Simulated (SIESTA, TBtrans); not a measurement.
# Transport through 13 atomic layers of GaP(001), P-terminated, between Fe(100) leads (relaxed at zero bias, lead layers held)

A study of how the conductance of 13 atomic layers of GaP(001), P-terminated, between Fe(100) leads (relaxed at zero bias, lead layers held) changes with the level of theory. The current runs along the third cell vector; the first and last atoms are layers of the leads.

Calculated with SIESTA 5.4.2 and TBtrans 5.4.2; PBE, numerical atomic orbitals (DZP), PseudoDojo norm-conserving files converted to PSML; other levels are named step by step, in the first sound run; inputs show where later runs differ.

This is a report of a sequence of runs, with most program output left out.

**1. Set-up**

The cell holds 47 atoms: 34 Fe, 7 P and 6 Ga. Cell: a = 4.002 Å, b = 4.002 Å, c = 41.661 Å, α = 90.0°, β = 90.0°, γ = 90.0°. Regions: left electrode layer, 12 atoms (12 Fe); scattering region, 23 atoms (10 Fe, 7 P and 6 Ga); right electrode layer, 12 atoms (12 Fe). The structure's axis is c.

**2. Relaxation with the leads held**

Contact distances set the coupling to the leads, so they are relaxed before any transport step; the lead layers are held so that they stay copies of the electrode cell.

The input, RELAX.fdf:

```
SystemLabel RELAX
NumberOfAtoms 47
NumberOfSpecies 3
%block ChemicalSpeciesLabel
  1 26 Fe
  2 15 P
  3 31 Ga
%endblock ChemicalSpeciesLabel
LatticeConstant 1.0 Ang
%block LatticeVectors
  4.002224 0.000000 0.000000
  0.000000 4.002224 0.000000
  0.000000 0.000000 41.660825
%endblock LatticeVectors
AtomicCoordinatesFormat Ang
%block AtomicCoordinatesAndAtomicSpecies
  0.000000 0.000000 0.707500 1
  2.001112 2.001112 0.707500 1
  2.001112 0.000000 2.122500 1
  0.000000 2.001112 2.122500 1
  0.000000 0.000000 3.537500 1
  2.001112 2.001112 3.537500 1
  2.001112 0.000000 4.952500 1
  0.000000 2.001112 4.952500 1
  0.000000 0.000000 6.367500 1
  2.001112 2.001112 6.367500 1
  2.001112 0.000000 7.782500 1
  0.000000 2.001112 7.782500 1
  0.000000 0.000000 9.197500 1
  2.001112 2.001112 9.197500 1
  2.001112 0.000000 10.612500 1
  0.000000 2.001112 10.612500 1
  0.000000 0.000000 12.060412 2
  2.001112 0.000000 13.404162 3
  2.001112 2.001112 14.747912 2
  0.000000 2.001112 16.091662 3
  0.000000 0.000000 17.435412 2
  2.001112 0.000000 18.779162 3
  2.001112 2.001112 20.122912 2
  0.000000 2.001112 21.466662 3
  0.000000 0.000000 22.810412 2
  2.001112 0.000000 24.154162 3
  2.001112 2.001112 25.497912 2
  0.000000 2.001112 26.841662 3
  0.000000 0.000000 28.185412 2
  2.001112 0.000000 29.633325 1
  0.000000 2.001112 29.633325 1
  0.000000 0.000000 31.048325 1
  2.001112 2.001112 31.048325 1
  2.001112 0.000000 32.463325 1
  0.000000 2.001112 32.463325 1
  0.000000 0.000000 33.878325 1
  2.001112 2.001112 33.878325 1
  2.001112 0.000000 35.293325 1
  0.000000 2.001112 35.293325 1
  0.000000 0.000000 36.708325 1
  2.001112 2.001112 36.708325 1
  2.001112 0.000000 38.123325 1
  0.000000 2.001112 38.123325 1
  0.000000 0.000000 39.538325 1
  2.001112 2.001112 39.538325 1
  2.001112 0.000000 40.953325 1
  0.000000 2.001112 40.953325 1
%endblock AtomicCoordinatesAndAtomicSpecies
%block DM.InitSpin
  1 2.50
  2 2.50
  3 2.50
  4 2.50
  5 2.50
  6 2.50
  7 2.50
  8 2.50
  9 2.50
  10 2.50
  11 2.50
  12 2.50
  13 2.50
  14 2.50
  15 2.50
  16 2.50
  30 2.50
  31 2.50
  32 2.50
  33 2.50
  34 2.50
  35 2.50
  36 2.50
  37 2.50
  38 2.50
  39 2.50
  40 2.50
  41 2.50
  42 2.50
  43 2.50
  44 2.50
  45 2.50
  46 2.50
  47 2.50
%endblock DM.InitSpin
XC.Functional GGA
XC.Authors PBE
PAO.BasisSize DZP
PAO.EnergyShift 0.01 Ry
PAO.SplitNorm 0.15
Mesh.Cutoff 200 Ry
ElectronicTemperature 1200 K
Spin polarized
MaxSCFIterations 100
SCF.MustConverge false
SCF.DM.Tolerance 0.001
SCF.H.Tolerance 0.01 eV
SCF.Mixer.Method Pulay
SCF.Mixer.Weight 0.1
SCF.Mixer.History 8
WriteMullikenPop 1
%block kgrid.MonkhorstPack
  3 0 0 0.0
  0 3 0 0.0
  0 0 1 0.0
%endblock kgrid.MonkhorstPack
MD.TypeOfRun Broyden
MD.Steps 14
MD.MaxForceTol 0.1 eV/Ang
MD.MaxDispl 0.15 Ang
Geometry.Must.Converge false
WriteForces true
WriteMDXmol true
%block Geometry.Constraints
  atom [1 -- 12]
  atom [36 -- 47]
%endblock Geometry.Constraints
```

Launch:

```sh
$ OMP_NUM_THREADS=1 mpirun -n 8 siesta RELAX.fdf > relax.out
```

It took 39 min on 8 MPI ranks of Arm Neoverse V2, shared host; peak memory 2.1 GiB.

The steps of the relaxation:

```
step  energy less that of the first step (eV)
   1                                   0.0000
   2                                  -0.1867
   3                                  -0.7109
   5                                  -0.8583
   6                                  -0.8695
   7                                  -0.8703
   8                                  -0.8893
  10                                  -0.8905
  11                                  -0.8890
  12                                  -0.8936
```

The atoms that moved most (Å):

```
atom     dx     dy      dz  length
 P17  0.000  0.000  -0.316   0.316
 P29  0.000  0.000   0.314   0.314
Fe31  0.000  0.000  -0.088   0.088
Fe15  0.000  0.000   0.080   0.080
Fe33  0.000  0.000  -0.053   0.053
Fe30  0.000  0.000  -0.045   0.045
Fe14  0.000  0.000   0.040   0.040
Ga18  0.000  0.000  -0.040   0.040
```

Numbers from this step:

- free energy: -129730.2971 eV
- Fermi energy: -4.252 eV
- orbitals: 845
- largest force component on a free atom: 0.08963 eV/Å
- geometry steps: 13

Mulliken moment by element, in μB:

```
element  atoms   mean  spread (r.m.s.)  least  largest
     Fe     34   2.25             0.10   1.94     2.41
      P      7  -0.04             0.05  -0.11     0.00
     Ga      6  -0.03             0.03  -0.07     0.00
```

The atoms farthest from the mean of their element:

```
atom        x, y, z (Å)  Mulliken moment (μB)
Fe31  0.00, 2.00, 29.54                  1.94
Fe15  2.00, 0.00, 10.69                  1.95
Fe13   0.00, 0.00, 9.22                  2.41
Fe14   2.00, 2.00, 9.24                  2.40
Fe32  0.00, 0.00, 31.02                  2.40
Fe33  2.00, 2.00, 31.00                  2.39
Fe34  2.00, 0.00, 32.44                  2.36
Fe12   0.00, 2.00, 7.78                  2.35
```

The path lists 10 of the run's 13 geometries, picked evenly, with step numbers rebuilt afterwards that can be off by one. From the first geometry to the last the energy changes by -0.899 eV.

**3. The electrode**

This step: PBE, numerical atomic orbitals (DZP), PseudoDojo norm-conserving files converted to PSML; periodic bulk run (SIESTA 5.4.2).

System of this step: principal layer of the lead. The cell holds 12 atoms: 12 Fe. Cell: a = 4.002 Å, b = 4.002 Å, c = 8.490 Å, α = 90.0°, β = 90.0°, γ = 90.0°. The structure's axis is c.

The half-infinite leads enter through self-energies, which come from the Hamiltonian of one bulk principal layer. This run also gives the lead's Fermi level, to which the junction is matched.

The input, ELEC.fdf:

```
SystemLabel ELEC
NumberOfAtoms 12
NumberOfSpecies 3
%block ChemicalSpeciesLabel
  1 26 Fe
  2 15 P
  3 31 Ga
%endblock ChemicalSpeciesLabel
LatticeConstant 1.0 Ang
%block LatticeVectors
  4.002224 0.000000 0.000000
  0.000000 4.002224 0.000000
  0.000000 0.000000 8.490000
%endblock LatticeVectors
AtomicCoordinatesFormat Ang
%block AtomicCoordinatesAndAtomicSpecies
  0.000000 0.000000 0.707500 1
  2.001112 2.001112 0.707500 1
  2.001112 0.000000 2.122500 1
  0.000000 2.001112 2.122500 1
  0.000000 0.000000 3.537500 1
  2.001112 2.001112 3.537500 1
  2.001112 0.000000 4.952500 1
  0.000000 2.001112 4.952500 1
  0.000000 0.000000 6.367500 1
  2.001112 2.001112 6.367500 1
  2.001112 0.000000 7.782500 1
  0.000000 2.001112 7.782500 1
%endblock AtomicCoordinatesAndAtomicSpecies
%block DM.InitSpin
  1 2.50
  2 2.50
  3 2.50
  4 2.50
  5 2.50
  6 2.50
  7 2.50
  8 2.50
  9 2.50
  10 2.50
  11 2.50
  12 2.50
%endblock DM.InitSpin
XC.Functional GGA
XC.Authors PBE
PAO.BasisSize DZP
PAO.EnergyShift 0.01 Ry
PAO.SplitNorm 0.15
Mesh.Cutoff 300 Ry
ElectronicTemperature 300 K
Spin polarized
MaxSCFIterations 200
SCF.MustConverge true
SCF.DM.Tolerance 0.0001
SCF.H.Tolerance 0.001 eV
SCF.Mixer.Method Pulay
SCF.Mixer.Weight 0.05
SCF.Mixer.History 10
WriteMullikenPop 1
%block kgrid.MonkhorstPack
  6 0 0 0.0
  0 6 0 0.0
  0 0 12 0.0
%endblock kgrid.MonkhorstPack
Diag.ParallelOverK true
TS.HS.Save true
TS.DE.Save true
```

Launch:

```sh
$ OMP_NUM_THREADS=1 mpirun -n 8 siesta ELEC.fdf > periodic.lead.out
```

Elapsed: 43 s, on 8 MPI ranks; peak memory 1.7 GiB.

This step gave:

| Quantity | Value |
| --- | --- |
| free energy | -40915.9490 eV |
| Fermi energy | -4.727 eV |
| orbitals | 228 |
| largest coupling past the next principal layer | 0 eV |

Mulliken moment by atom:

```
atom  Mulliken moment (μB)
 Fe1                  2.22
 Fe2                  2.22
 Fe3                  2.22
 Fe4                  2.22
 Fe5                  2.22
 Fe6                  2.22
 Fe7                  2.22
 Fe8                  2.22
 Fe9                  2.22
Fe10                  2.22
Fe11                  2.22
Fe12                  2.22
```

SIESTA lists orbital radii in bohr. The longest on the lead's atoms, 6.58 bohr, is 3.48 Å, so two such orbitals overlap up to 6.96 Å; the nearest atoms of layers two apart are 10.11 Å apart. The projectors of the pseudopotentials let the Hamiltonian reach a little farther than the overlap.

The open system couples each principal layer to its neighbours alone. The stored Hamiltonian has no element past the next layer.

**4. Self-consistent junction, 0 V, case PBE, DZP, periodic**

This step: PBE, numerical atomic orbitals (DZP), PseudoDojo norm-conserving files converted to PSML; periodic run of the junction (SIESTA 5.4.2).

System of this step: 13 atomic layers of GaP(001), P-terminated, between Fe(100) leads as built, then relaxed. The cell holds 47 atoms: 34 Fe, 7 P and 6 Ga. Cell: a = 4.002 Å, b = 4.002 Å, c = 41.661 Å, α = 90.0°, β = 90.0°, γ = 90.0°. Regions: left electrode layer, 12 atoms (12 Fe); scattering region, 23 atoms (10 Fe, 7 P and 6 Ga); right electrode layer, 12 atoms (12 Fe). The structure's axis is c.

The junction runs as a periodic cell, and its Hamiltonian is saved for the transmission.

The input, DEV.fdf:

```
SystemLabel DEV
NumberOfAtoms 47
NumberOfSpecies 3
%block ChemicalSpeciesLabel
  1 26 Fe
  2 15 P
  3 31 Ga
%endblock ChemicalSpeciesLabel
LatticeConstant 1.0 Ang
%block LatticeVectors
  4.002224 0.000000 0.000000
  0.000000 4.002224 0.000000
  0.000000 0.000000 41.660825
%endblock LatticeVectors
AtomicCoordinatesFormat Ang
%block AtomicCoordinatesAndAtomicSpecies
  0.000000 0.000000 0.707500 1
  2.001112 2.001112 0.707500 1
  2.001112 0.000000 2.122500 1
  0.000000 2.001112 2.122500 1
  0.000000 0.000000 3.537500 1
  2.001112 2.001112 3.537500 1
  2.001112 0.000000 4.952500 1
  0.000000 2.001112 4.952500 1
  0.000000 0.000000 6.367500 1
  2.001112 2.001112 6.367500 1
  2.001112 0.000000 7.782500 1
  0.000000 2.001112 7.782500 1
  0.000000 0.000000 9.216937 1
  2.001112 2.001112 9.237519 1
  2.001112 0.000000 10.692515 1
  0.000000 2.001112 10.651614 1
  -0.000000 0.000000 11.744049 2
  2.001112 -0.000000 13.364520 3
  2.001112 2.001112 14.721720 2
  -0.000000 2.001112 16.094552 3
  -0.000000 0.000000 17.439621 2
  2.001112 0.000000 18.782408 3
  2.001112 2.001112 20.122528 2
  0.000000 2.001112 21.462815 3
  -0.000000 -0.000000 22.805746 2
  2.001112 -0.000000 24.150882 3
  2.001112 2.001112 25.523484 2
  -0.000000 2.001111 26.880641 3
  0.000000 0.000000 28.499187 2
  2.001112 0.000000 29.588296 1
  -0.000000 2.001112 29.544925 1
  -0.000000 0.000000 31.021573 1
  2.001111 2.001112 30.995741 1
  2.001111 -0.000000 32.437814 1
  -0.000001 2.001111 32.446150 1
  0.000000 0.000000 33.878325 1
  2.001112 2.001112 33.878325 1
  2.001112 0.000000 35.293325 1
  0.000000 2.001112 35.293325 1
  0.000000 0.000000 36.708325 1
  2.001112 2.001112 36.708325 1
  2.001112 0.000000 38.123325 1
  0.000000 2.001112 38.123325 1
  0.000000 0.000000 39.538325 1
  2.001112 2.001112 39.538325 1
  2.001112 0.000000 40.953325 1
  0.000000 2.001112 40.953325 1
%endblock AtomicCoordinatesAndAtomicSpecies
%block DM.InitSpin
  1 2.50
  2 2.50
  3 2.50
  4 2.50
  5 2.50
  6 2.50
  7 2.50
  8 2.50
  9 2.50
  10 2.50
  11 2.50
  12 2.50
  13 2.50
  14 2.50
  15 2.50
  16 2.50
  30 2.50
  31 2.50
  32 2.50
  33 2.50
  34 2.50
  35 2.50
  36 2.50
  37 2.50
  38 2.50
  39 2.50
  40 2.50
  41 2.50
  42 2.50
  43 2.50
  44 2.50
  45 2.50
  46 2.50
  47 2.50
%endblock DM.InitSpin
XC.Functional GGA
XC.Authors PBE
PAO.BasisSize DZP
PAO.EnergyShift 0.01 Ry
PAO.SplitNorm 0.15
Mesh.Cutoff 300 Ry
ElectronicTemperature 300 K
Spin polarized
MaxSCFIterations 200
SCF.MustConverge true
SCF.DM.Tolerance 0.0001
SCF.H.Tolerance 0.001 eV
SCF.Mixer.Method Pulay
SCF.Mixer.Weight 0.05
SCF.Mixer.History 10
WriteMullikenPop 1
%block kgrid.MonkhorstPack
  6 0 0 0.0
  0 6 0 0.0
  0 0 2 0.0
%endblock kgrid.MonkhorstPack
%block TS.Elecs
  Left
  Right
%endblock TS.Elecs
%block TS.Elec.Left
  HS ELEC.TSHS
  DM-init bulk
  chemical-potential Left
  semi-inf-direction -A3
  electrode-position 1
  bulk true
  Eta 0.0001 eV
  Out-of-core true
  tbt.Out-of-core false
%endblock TS.Elec.Left
%block TS.Elec.Right
  HS ELEC.TSHS
  DM-init bulk
  chemical-potential Right
  semi-inf-direction +A3
  electrode-position end -1
  bulk true
  Eta 0.0001 eV
  Out-of-core true
  tbt.Out-of-core false
%endblock TS.Elec.Right
%block TS.ChemPots
  Left
  Right
%endblock TS.ChemPots
%block TS.ChemPot.Left
  mu V/2
  contour.eq
    begin
      C-Left
      T-Left
    end
%endblock TS.ChemPot.Left
%block TS.Contour.C-Left
  part circle
  from -110.0 eV + V/2 to -10 kT + V/2
  points 40
  method g-legendre
%endblock TS.Contour.C-Left
%block TS.Contour.T-Left
  part tail
  from prev to inf
  points 10
  method g-fermi
%endblock TS.Contour.T-Left
%block TS.ChemPot.Right
  mu -V/2
  contour.eq
    begin
      C-Right
      T-Right
    end
%endblock TS.ChemPot.Right
%block TS.Contour.C-Right
  part circle
  from -110.0 eV - V/2 to -10 kT - V/2
  points 40
  method g-legendre
%endblock TS.Contour.C-Right
%block TS.Contour.T-Right
  part tail
  from prev to inf
  points 10
  method g-fermi
%endblock TS.Contour.T-Right
TS.Elecs.Neglect.Principal true
TS.Contours.Eq.Pole 2.5 eV
%block TS.Contours.nEq
  neq
%endblock TS.Contours.nEq
%block TS.Contour.nEq.neq
  part line
  from -|V|/2 - 5 kT to |V|/2 + 5 kT
  delta 0.02 eV
  method mid-rule
%endblock TS.Contour.nEq.neq
Diag.ParallelOverK true
SaveElectrostaticPotential true
DM.UseSaveDM true
SolutionMethod diagon
TS.HS.Save true
```

Launch:

```sh
$ OMP_NUM_THREADS=1 mpirun -n 8 siesta DEV.fdf > periodic.scf0.out
```

It took 29 min on 8 MPI ranks; peak memory 3.3 GiB.

Numbers from this step:

```yaml
free_energy: -129729.6624 eV
fermi_energy: -4.275 eV
orbitals: 845
```

Mulliken moment by element, in μB:

```
element  atoms   mean  spread (r.m.s.)  least  largest
     Fe     34   2.23             0.11   1.87     2.40
      P      7  -0.04             0.05  -0.12     0.00
     Ga      6  -0.02             0.02  -0.05     0.00
```

The atoms farthest from the mean of their element:

```
atom        x, y, z (Å)  Mulliken moment (μB)
Fe31  0.00, 2.00, 29.54                  1.87
Fe15  2.00, 0.00, 10.69                  1.89
Fe13   0.00, 0.00, 9.22                  2.40
Fe32  0.00, 0.00, 31.02                  2.38
Fe14   2.00, 2.00, 9.24                  2.37
Fe34  2.00, 0.00, 32.44                  2.37
Fe33  2.00, 2.00, 31.00                  2.36
Fe12   0.00, 2.00, 7.78                  2.35
```

This run is periodic; the leads' self-energies come in only at the next step. The largest force on an atom between the electrode layers is 0.34 eV/Å.

[end of part 1 of 3]

[Logs are printed without paths, hosts, clocks, repeated set-up lines and the standing remarks that a program may print on its own settings, such as how far it seeks lower states.]

[Hosts, paths, dates, database ids (printed as entryN), source tags and the programs' standing remarks are cut or masked in the printed files.]
